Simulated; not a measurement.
# Calculated records

```
! title: BeAlSiH (built on the sites of a database entry of SrAlSiH): relaxing the cell for a phonon run
! method: DFT PBEsol, scalar-relativistic, plane waves, norm-conserving pseudopotentials
! program: unnamed code
! settings of one run: cutoff 1197.3 eV, 15×15×6 k-mesh, Methfessel-Paxton occupations, smearing width 0.15 eV
! cost: 4 runs, 5.8 min in all on 4 threads of Arm Neoverse N1, shared host (the runs of this entry)
! notes: The structure was built from a prototype and need not be the compound’s stable phase. The starting cell was built on a prototype and not taken from a measurement, so the phase need not exist.
! space group after relaxation (within 0.01 Å): P3m1
! lattice constant a: 2.687 Å
! lattice constant b: 2.687 Å
! lattice constant c: 6.816 Å
! volume per atom: 10.7 Å³
CELL_PARAMETERS angstrom
2.68746 0.00000 0.00000
-1.34373 2.32741 0.00000
0.00000 0.00000 6.81625
ATOMIC_POSITIONS crystal
Be 0.00000 0.00000 0.98059
Al 0.66667 0.33333 0.36432
Si 0.33333 0.66667 0.70477
H 0.66667 0.33333 0.07331
```

[Logs are printed without paths, hosts, clocks, repeated set-up lines and the standing remarks that a program may print on its own settings, such as how far it seeks lower states.]

[Hosts, paths, dates, database ids (printed as entryN), source tags and the programs' standing remarks are cut or masked in the printed files.]
